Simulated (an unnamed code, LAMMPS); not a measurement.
# Molecular dynamics of glassy 63SiO2-9CaO-11ZnO-11SrO-6Sc2O3 (mol %) (98 atoms), part 3 of 3

Wanted: a short trajectory of glassy 63SiO2-9CaO-11ZnO-11SrO-6Sc2O3 (mol %) (98 atoms) with its pair distributions.

unnamed code; Kohn-Sham DFT, PBE, PAW (set soft_2), plane waves.

The cell: 22 Si, 3 Ca, 4 Zn, 4 Sr, 4 Sc and 61 O. The quench rate of 25 K/ps is many orders above laboratory rates. The network of bonds at the start is that of the classical potential that made the cell. The Brillouin zone is sampled at Γ only, in a cell whose shortest periodic width is 11 Å.

So far, density (g/cm³): step 5 (structure statistics late in the run) 3.07.

## Step 6: Single point at the last frame

The last frame is solved again with fuller output, to read the electronic structure of a thermally displaced geometry.

Contents of input.yaml:

```yaml
crystal:
  lattice:
    - [11.06175, 0.0, 0.0]
    - [0.0, 11.06175, 0.0]
    - [0.0, 0.0, 11.06175]
  atoms:
    - { symbol: Si, position: [0.86047, 0.26521, 0.97756] }
    - { symbol: Si, position: [0.67169, 0.16417, 0.61202] }
    - { symbol: Si, position: [0.38788, 0.53133, 0.39883] }
    - { symbol: Si, position: [0.82179, 0.93816, 0.70522] }
    - { symbol: Si, position: [0.33048, 0.89295, 0.73142] }
    - { symbol: Si, position: [0.77167, 0.54795, 0.6897] }
    - { symbol: Si, position: [0.01301, 0.64363, 0.56705] }
    - { symbol: Si, position: [0.09139, 0.97191, 0.81323] }
    - { symbol: Si, position: [0.43395, 0.01578, 0.96764] }
    - { symbol: Si, position: [0.65088, 0.58016, 0.94837] }
    - { symbol: Si, position: [0.222, 0.39357, 0.11807] }
    - { symbol: Si, position: [0.10949, 0.15895, 0.60891] }
    - { symbol: Si, position: [0.35959, 0.32064, 0.5934] }
    - { symbol: Si, position: [0.02244, 0.68368, 0.01101] }
    - { symbol: Si, position: [0.78788, 0.82244, 0.96403] }
    - { symbol: Si, position: [0.17853, 0.19843, 0.2952] }
    - { symbol: Si, position: [0.4746, 0.77323, 0.36986] }
    - { symbol: Si, position: [0.69681, 0.91076, 0.46619] }
    - { symbol: Si, position: [0.96793, 0.34369, 0.74] }
    - { symbol: Si, position: [0.59608, 0.21703, 0.87437] }
    - { symbol: Si, position: [0.13454, 0.564, 0.78663] }
    - { symbol: Si, position: [0.94276, 0.46936, 0.15484] }
    - { symbol: Ca, position: [0.89618, 0.36841, 0.45861] }
    - { symbol: Ca, position: [0.10332, 0.67973, 0.2944] }
    - { symbol: Ca, position: [0.47757, 0.58988, 0.68967] }
    - { symbol: Zn, position: [0.15365, 0.16107, 0.00301] }
    - { symbol: Zn, position: [0.15924, 0.43916, 0.39087] }
    - { symbol: Zn, position: [0.56605, 0.30334, 0.38695] }
    - { symbol: Zn, position: [0.58345, 0.34015, 0.1032] }
    - { symbol: Sr, position: [0.68363, 0.61834, 0.24668] }
    - { symbol: Sr, position: [0.27129, 0.93923, 0.19594] }
    - { symbol: Sr, position: [0.64184, 0.03768, 0.16381] }
    - { symbol: Sr, position: [0.37023, 0.69944, 0.00748] }
    - { symbol: Sc, position: [0.39969, 0.05132, 0.47461] }
    - { symbol: Sc, position: [0.35243, 0.41134, 0.89374] }
    - { symbol: Sc, position: [0.97971, 0.92547, 0.42837] }
    - { symbol: Sc, position: [0.96644, 0.00029, 0.11336] }
    - { symbol: O, position: [0.59447, 0.23995, 0.23136] }
    - { symbol: O, position: [0.02491, 0.5274, 0.48107] }
    - { symbol: O, position: [0.79206, 0.92599, 0.06741] }
    - { symbol: O, position: [0.27446, 0.56105, 0.8327] }
    - { symbol: O, position: [0.26514, 0.56672, 0.3244] }
    - { symbol: O, position: [0.61204, 0.80808, 0.4035] }
    - { symbol: O, position: [0.44394, 0.23254, 0.50754] }
    - { symbol: O, position: [0.71923, 0.25993, 0.51652] }
    - { symbol: O, position: [0.6127, 0.02956, 0.52149] }
    - { symbol: O, position: [0.73896, 0.56515, 0.83172] }
    - { symbol: O, position: [0.28159, 0.10008, 0.35079] }
    - { symbol: O, position: [0.26396, 0.30275, 0.22341] }
    - { symbol: O, position: [0.86286, 0.15535, 0.07301] }
    - { symbol: O, position: [0.33347, 0.98169, 0.61904] }
    - { symbol: O, position: [0.38899, 0.88847, 0.38828] }
    - { symbol: O, position: [0.13789, 0.73744, 0.08314] }
    - { symbol: O, position: [0.78284, 0.08273, 0.68535] }
    - { symbol: O, position: [0.09927, 0.12736, 0.17646] }
    - { symbol: O, position: [0.39411, 0.37159, 0.72254] }
    - { symbol: O, position: [0.55936, 0.09689, 0.95365] }
    - { symbol: O, position: [0.40316, 0.94672, 0.844] }
    - { symbol: O, position: [0.66568, 0.49067, 0.06694] }
    - { symbol: O, position: [0.08164, 0.28732, 0.36519] }
    - { symbol: O, position: [0.20416, 0.32212, 0.98969] }
    - { symbol: O, position: [0.97107, 0.91974, 0.73217] }
    - { symbol: O, position: [0.19355, 0.87003, 0.79602] }
    - { symbol: O, position: [0.74359, 0.87072, 0.82149] }
    - { symbol: O, position: [0.85566, 0.4653, 0.28207] }
    - { symbol: O, position: [0.89973, 0.39159, 0.03702] }
    - { symbol: O, position: [0.49985, 0.31248, 0.94268] }
    - { symbol: O, position: [0.95985, 0.25565, 0.86494] }
    - { symbol: O, position: [0.11554, 0.65476, 0.67208] }
    - { symbol: O, position: [0.03066, 0.89356, 0.25782] }
    - { symbol: O, position: [0.93957, 0.61841, 0.12174] }
    - { symbol: O, position: [0.58199, 0.19718, 0.73268] }
    - { symbol: O, position: [0.08473, 0.43316, 0.75134] }
    - { symbol: O, position: [0.80023, 0.95779, 0.37373] }
    - { symbol: O, position: [0.0524, 0.00616, 0.95243] }
    - { symbol: O, position: [0.50963, 0.45992, 0.34453] }
    - { symbol: O, position: [0.73345, 0.254, 0.90627] }
    - { symbol: O, position: [0.09303, 0.45588, 0.17792] }
    [... 14 atom lines left out ...]
    - { symbol: O, position: [0.84799, 0.41554, 0.68978] }
    - { symbol: O, position: [0.31772, 0.08181, 0.01771] }
    - { symbol: O, position: [0.99238, 0.25431, 0.62278] }
    - { symbol: O, position: [0.88222, 0.63751, 0.64259] }
    - { symbol: O, position: [0.47252, 0.71862, 0.23609] }
    - { symbol: O, position: [0.67986, 0.72012, 0.00612] }
kpoints:
  mp_grid: { grid: [1, 1, 1] }
hamiltonian:
  xc: pbe
scf:
  occupations: { method: fermi_dirac, width: 0.05 }
output:
  forces: true
  stress: true
  populations: true
  dos:
    method: { smearing: { sigma: 0.15 } }
    de: 0.1
    projected: { site_lists: { Ca: [Ca], O: [O], Sc: [Sc], Si: [Si], Sr: [Sr] } }
  eigenvalues: true
  write_density: true
  write_potential: true
  volumetric_format: npy
  elf: true
```

Launch:

```console
> dft run input.yaml --threads 4 --pin off --max-ram 8192MiB --backend cpu --events-out ev --progress --plain --runs-dir out
```

Numbers of over 12 decimals in the logs are rounded to 6 here.

What it wrote:

```text
[...]
Crystal: 98 atoms, lattice volume = 1353.541 Å³
Basis set: ecut = 420 eV, 26529 PW (Γ), exchange–correlation on 150×150×150 points (8 copies of the dense FFT grid, shifted against one another)
Bands: 406, of which v1, the nominal top of the filled ones, is band 308 counted from 1 (307 counted from 0)
Symmetry: 1 space group operations
[...]
k-points: 1
[...]
SCF iter   1: F=—  HF=-90159.175083 eV  |F-HF|=—  |Δ(HF+E_count)|=         —  Δρ=2.35e-3  dr2=9.74e-2  ethr=1.77e-3  ⟨swp⟩=7.0  Hψ=2017  notcnv=0  defer=73
[...]
SCF iter  10: F=-90159.180095 eV  HF=-90159.180095 eV  |F-HF|=1.32e-8  |Δ(HF+E_count)|=   8.93e-8  Δρ=1.94e-6  dr2=5.01e-8  ethr=1.62e-11  ⟨swp⟩=20.0  Hψ=3913  notcnv=0
SCF 1 converged in 10 iterations: F = -90159.180095 eV  dr2 = 5.01e-8
[...]
SCF converged after 10 iterations
Free energy (F): -90159.180095 eV
[...]
Internal energy: -90159.180095 eV  (E = F + TS)
E sigma→0 (E₀):  -90159.180095 eV
Fermi energy:    6.657377 eV
[...]
--- Forces (eV/Å), atoms counted from 1 ---
  atom   1  Si     0.86183650    -1.87343980    -0.12390272
  atom   2  Si     0.61752391    -3.07685969     0.87483837
  atom   3  Si     1.63055783     0.37523164     0.42031584
  atom   4  Si     0.35411031     0.20250625     3.17752086
  atom   5  Si     0.61188657    -3.85285333    -0.72454937
  atom   6  Si     2.25440258    -0.15810233    -0.03678807
  atom   7  Si    -1.42661004     0.58822770     1.19413830
  atom   8  Si    -1.90118624    -0.03936198    -1.18549165
  atom   9  Si    -0.38105734    -1.38806592     0.89642280
  atom  10  Si    -1.00604199     0.08039748     0.27202269
  atom  11  Si     0.72065867     1.88130968    -0.75690102
  atom  12  Si     1.13306838     0.44701936     1.98227665
  atom  13  Si    -1.16606846    -0.52676066    -1.23545413
  atom  14  Si     0.33235999     0.71601342     0.86655953
[...]
atom  97  O      0.44894746    -0.36296036    -0.04426612
  atom  98  O      1.42422531     0.08169436    -0.26799972
  max |Σ_I F_I| component: 1.60e-4 eV/Å
--- Stress (GPa, compression-positive) ---
       -1.991176      -1.080738       0.436761
       -1.080739       1.271907       1.305932
        0.436762       1.305933      -1.901748
  P = ⅓ Tr σ = -0.8737 GPa (-8.737 kbar)
--- Band table (eV) ---
[...]
--- Löwdin populations: 98 sites ---
  site symbol       q [e]
     0     Si      2.2988
     1     Si      2.3384
     2     Si      2.3974
[...]
97      O      6.8117
  spilling = 0.011844 (of n_electrons = 616.000000)
```

It took 23 s on 4 threads of Arm Neoverse V2, shared host; peak memory 1.9 GiB.

Numbers from this run:

* free energy: -90159.1801 eV
* free energy per atom: -919.9916 eV/atom
* SCF cycles: 10
* pressure: -0.8737 GPa
* r.m.s. force component: 0.9128 eV/Å
* longest force: 3.968 eV/Å
* Fermi energy: 6.657 eV
* gap (highest filled to lowest empty level): 2.49 eV
* spilling of the projection: 0.01184

Neighbours are counted within 2.16 Å (O-Si), 2.76 Å (O-Sc), 3.43 Å (O-Sr), 2.48 Å (O-Zn), 3.18 Å (O-Ca), the cutoffs taken from the dynamics.

Length of the force by element and coordination:

```
element  coordination  atoms  mean length of the force (eV/Å)  spread  least   most
     Ca           all      3                            0.973   0.264  0.683   1.32
     Ca             6      1                            0.683       0  0.683  0.683
     Ca             7      2                             1.12   0.204  0.914   1.32
      O           all     61                             1.22   0.628  0.308   2.93
      O             2     22                             1.35   0.577  0.308   2.77
      O             3     28                             1.22   0.693  0.441   2.93
      O             4     11                            0.948   0.436  0.579   1.97
     Sc           all      4                             1.10   0.375  0.709   1.59
     Sc             4      1                            0.768       0  0.768  0.768
     Sc             5      2                             1.15   0.438  0.709   1.59
     Sc             6      1                             1.35       0   1.35   1.35
     Si           all     22                             2.18   0.787  0.928   3.97
     Sr           all      4                            0.419   0.144  0.321  0.667
     Sr             6      1                            0.368       0  0.368  0.368
     Sr             7      2                            0.494   0.173  0.321  0.667
     Sr             8      1                            0.321       0  0.321  0.321
     Zn           all      4                            0.817   0.273  0.493   1.20
     Zn             3      1                            0.940       0  0.940  0.940
     Zn             4      2                            0.845   0.352  0.493   1.20
     Zn             5      1                            0.636       0  0.636  0.636
```

Löwdin charges by element and coordination (they lack the spilled electrons, 0.074 e an atom on average):

```
element  coordination  atoms  mean charge (e)  spread  least    most
     Ca           all      3             1.77  0.0063   1.76    1.77
     Ca             6      1             1.76       0   1.76    1.76
     Ca             7      2             1.77  0.0066   1.76    1.77
      O           all     61           -0.867  0.0982  -1.27  -0.745
      O             2     22           -0.804  0.0596  -1.01  -0.745
      O             3     28           -0.893   0.101  -1.27  -0.795
      O             4     11           -0.926   0.085  -1.05  -0.826
     Sc           all      4             1.28  0.0076   1.26    1.28
     Sc             4      1             1.28       0   1.28    1.28
     Sc             5      2             1.27  0.0074   1.26    1.28
     Sc             6      1             1.28       0   1.28    1.28
     Si           all     22             1.67  0.0411   1.58    1.73
     Sr           all      4             1.78  0.0094   1.77    1.80
     Sr             6      1             1.79       0   1.79    1.79
     Sr             7      2             1.79  0.0094   1.78    1.80
     Sr             8      1             1.77       0   1.77    1.77
     Zn           all      4             1.48  0.0154   1.46    1.50
     Zn             3      1             1.46       0   1.46    1.46
     Zn             4      2             1.49  0.0112   1.48    1.50
     Zn             5      1             1.48       0   1.48    1.48
```

Density of states as counts of states in windows of 1 eV (from the Fermi level), total and the larger projections:

```
from (eV)  to (eV)  total   O p  Si p  Sc d  Sr p
      -18      -17   11.6   0.1   0.1   0.1   8.9
      -17      -16   16.3   0.3   0.3   0.0  12.7
      -16      -12    0.0   0.0   0.0   0.0   0.0
      -12      -11    7.2   4.7   0.4   0.0   0.0
      -11      -10   12.8   8.5   0.9   0.0   0.0
      -10       -9   13.9   9.5   1.4   0.0   0.0
       -9       -8   22.0  14.9   3.3   0.1   0.0
       -8       -7   46.6  23.8   4.0   0.4   0.0
       -7       -6   58.8  35.4   4.0   0.9   0.1
       -6       -5   61.4  50.1   3.0   1.0   0.1
       -5       -4   71.3  63.3   1.8   1.5   0.1
       -4       -3   78.7  72.3   1.2   0.8   0.1
       -3       -2   29.1  27.0   0.3   0.2   0.0
       -2       -1    4.2   3.9   0.1   0.0   0.0
       -1        1    0.0   0.0   0.0   0.0   0.0
        1        2    5.5   0.4   0.1   2.8   0.0
        2        3   30.3   2.8   1.2  18.3   0.0
        3        4   27.9   2.8   2.5   6.8   0.0
        4        5   41.3   3.4   6.2   3.0   0.0
```

Between -26 and -18 eV lie 136 more states.

The stored curve holds about 570 of the 616 electrons; the rest, give or take the few that broadening carries across the Fermi level, lie in deeper levels below its range.

Not all projections were asked for or kept, so they needn't add up to the total.

The levels nearest the highest filled one (over half full), pooled over k-points and spins:

```
level less the highest filled one (eV)  occupation
                                 -1.17           2
                                 -1.11           2
                                -0.948           2
                                -0.868           2
                                -0.121           2
                                     0           2
                                  2.49           0
                                  3.17           0
                                  3.24           0
                                  3.33           0
                                  3.44           0
                                  3.58           0
```

Valence density in the bc plane at fractional x = 0.388, with atoms of Si and Sr and Sc and O within 0.2 Å of it. It is the smooth field of the valence electrons, not physical close to the nuclei.

Ten steps, logarithmic in the rise over the least value, from '0' (0.0 e/Å³) to '9' (6.8 e/Å³), each cell a mean:
```
3454310011234432112477774211233
4333100012368863112245542112455
5321000011479974222112210124787
6310000001357752222110011135899
5210000012455421121111222235787
3100000024788631112113566544554
2100000125899742123325899753333
4210000124787531133335899743345
6421001233455321122223566432456
6421112343233332111111222111356
5553235554344554211233210001234
7987446765335665323576421011124
8998435553223555435788632234435
7886322321112343235677533478865
3443211100001233123444333589974
1122210000001233333222223468753
1111100000000122222112332334431
0000000000000011111123332111211
1000000001000000000123332111221
1000000000000111100012221112222
1110000000001233321011211123333
2222100000012356532235532124554
3454310000012356532467764224554
4565320001112334323577775222344
```
Columns run along b (11.1 Å), rows up along c (11.1 Å). Atoms in or near the plane, at fractional coordinates: Si at (0.53, 0.40), Sr at (0.70, 0.01), Sc at (0.05, 0.47), O at (0.89, 0.39), O at (0.37, 0.72), O at (0.95, 0.84), O at (0.76, 0.70).

ELF in the bc plane at fractional x = 0.388, with atoms of Si and Sr and Sc and O within 0.2 Å of it. It is the smooth field of the valence electrons, not physical close to the nuclei.

Ten even steps from '0' (0.00) to '9' (0.85), each cell a mean:
```
2587520022112311001698898101121
3244200122158861000158973013576
8421000010277782000001210038999
9620000000046750010000011048857
8520000014554210110001465227989
3100000148999850000005898743676
1100000158857971023217977982122
7631000148988850045217977973477
9861001123676310012104899732589
8630013542113333100000234201589
3331047886247887301465200000355
6677159997347898414899830011002
8347248985125788437989941267633
6775114552002353127999842698972
1221100110001221213555424885795
0124410000001343222111223798995
0135410000000122221012442256652
0012100001000000000026763101100
0000000012100000000047875100011
0000000011000122200024552000111
0011100000001578741000000023432
1245420000014799961157751058874
2578630000003799851599996147874
3798730000001356511894498214553
```
Columns run along b (11.1 Å), rows up along c (11.1 Å). Atoms in or near the plane, at fractional coordinates: Si at (0.53, 0.40), Sr at (0.70, 0.01), Sc at (0.05, 0.47), O at (0.89, 0.39), O at (0.37, 0.72), O at (0.95, 0.84), O at (0.76, 0.70).

Mean Löwdin charges: Ca +1.77, O -0.87, Sc +1.28, Si +1.67, Sr +1.78, Zn +1.48 e (they miss 1.2 % of the electrons, so they add up to more than the cell's charge). The largest share in the top eV of filled states is O p (97 % of the projected weight), and in the lowest eV of empty states Sc d (66 % of the projected weight).

Local excerpt of 10 atoms (numbers count through the whole input) about O92, which has 4 bonded neighbours where the commonest count for O is 3; x, y, z are measured from there.

```
atom      x      y      z  distance (Å)  bonds  Löwdin charge (e)     Fx     Fy  Fz (eV/Å)
 O92   0.00   0.00   0.00          0.00      4              -0.84   0.10   0.05      -0.65
Si13   0.33  -1.39   0.88          1.68      4               1.67  -1.17  -0.53      -1.24
 Si3   0.65   0.94  -1.27          1.71      4               1.60   1.63   0.38       0.42
Zn27  -1.88  -0.08  -1.36          2.32      5               1.48  -0.06   0.05       0.63
 O56   0.72  -0.83   2.31          2.55      3              -0.82   0.51  -0.11      -0.01
 O42  -0.71   1.33  -2.10          2.58      3              -0.99  -0.20  -0.79       0.07
 O87  -1.06  -2.27   0.84          2.64      2              -0.80  -1.07  -0.45       0.15
 O90   1.03   2.38  -0.49          2.64      3              -0.80   1.28   0.20      -1.40
 O44   1.27  -2.37  -0.07          2.68      3              -0.88   1.19   0.46       0.40
 O76   1.99   0.15  -1.87          2.74      3              -0.99  -1.31   1.78       0.28
```

The column of bonds counts only the pairs O-Si within 2.16 Å, O-Sc within 2.76 Å, O-Sr within 3.43 Å, O-Zn within 2.48 Å, O-Ca within 3.18 Å; other neighbours, such as metal atoms beside each other in a compound, aren't counted, and periodic images can show an atom twice.

## Step 7: Results

| Item | Value |
| --- | --- |
| mean temperature, second half | 341.7 K |
| temperature swing, second half | 29.73 K |
| slope of the conserved energy against time, by least squares | 0.0023 meV/atom/ps |
| free energy per atom | -919.9916 eV/atom |
| pressure | -0.8737 GPa |
| r.m.s. force component | 0.9128 eV/Å |
| gap (highest filled to lowest empty level) | 2.49 eV |
| wall time of the 3 DFT runs | 31 min |

In words: Over the second half of 260 fs the temperature averages 342 K with swings of 30 K r.m.s. The conserved energy stays within 0.078 meV/atom, peak to peak. The count of bonds goes from 168 in the first frame to 172 in the last, by one set of cutoffs: 1 pairs passed out of them and 5 came within. The run spans 0.26 ps, too short for its means to be equilibrium values. With the cutoffs above, 67 % of Ca atoms have 7, 46 % of O atoms have 3, 50 % of Sc atoms have 5 and all Si atoms have 4 bonded neighbours. Counting bonds to Si alone, not to Sc and Zn, 48 % of the oxygens join two of these atoms and 49 % one; 3 % join none. Filled and empty levels are parted by 2.49 eV (at Γ alone); a semilocal functional tends to put such gaps too low. In a disordered cell it changes from sample to sample, and tail or defect levels can set it.

Caveats: The starting topology of bonds comes from the classical model; in DFT 1 of its 168 bonded pairs passed out of the cutoffs and 5 came within them. The stress is far from hydrostatic: its diagonal is -2.0, 1.3, -1.9 GPa, compression counted positive. The pressure of a single frame lacks the kinetic term, about 0.34 GPa here.

[Logs are printed without paths, hosts, clocks, repeated set-up lines and the standing remarks that a program may print on its own settings, such as how far it seeks lower states.]

[Hosts, paths, dates, database ids (printed as entryN), source tags and the programs' standing remarks are cut or masked in the printed files.]
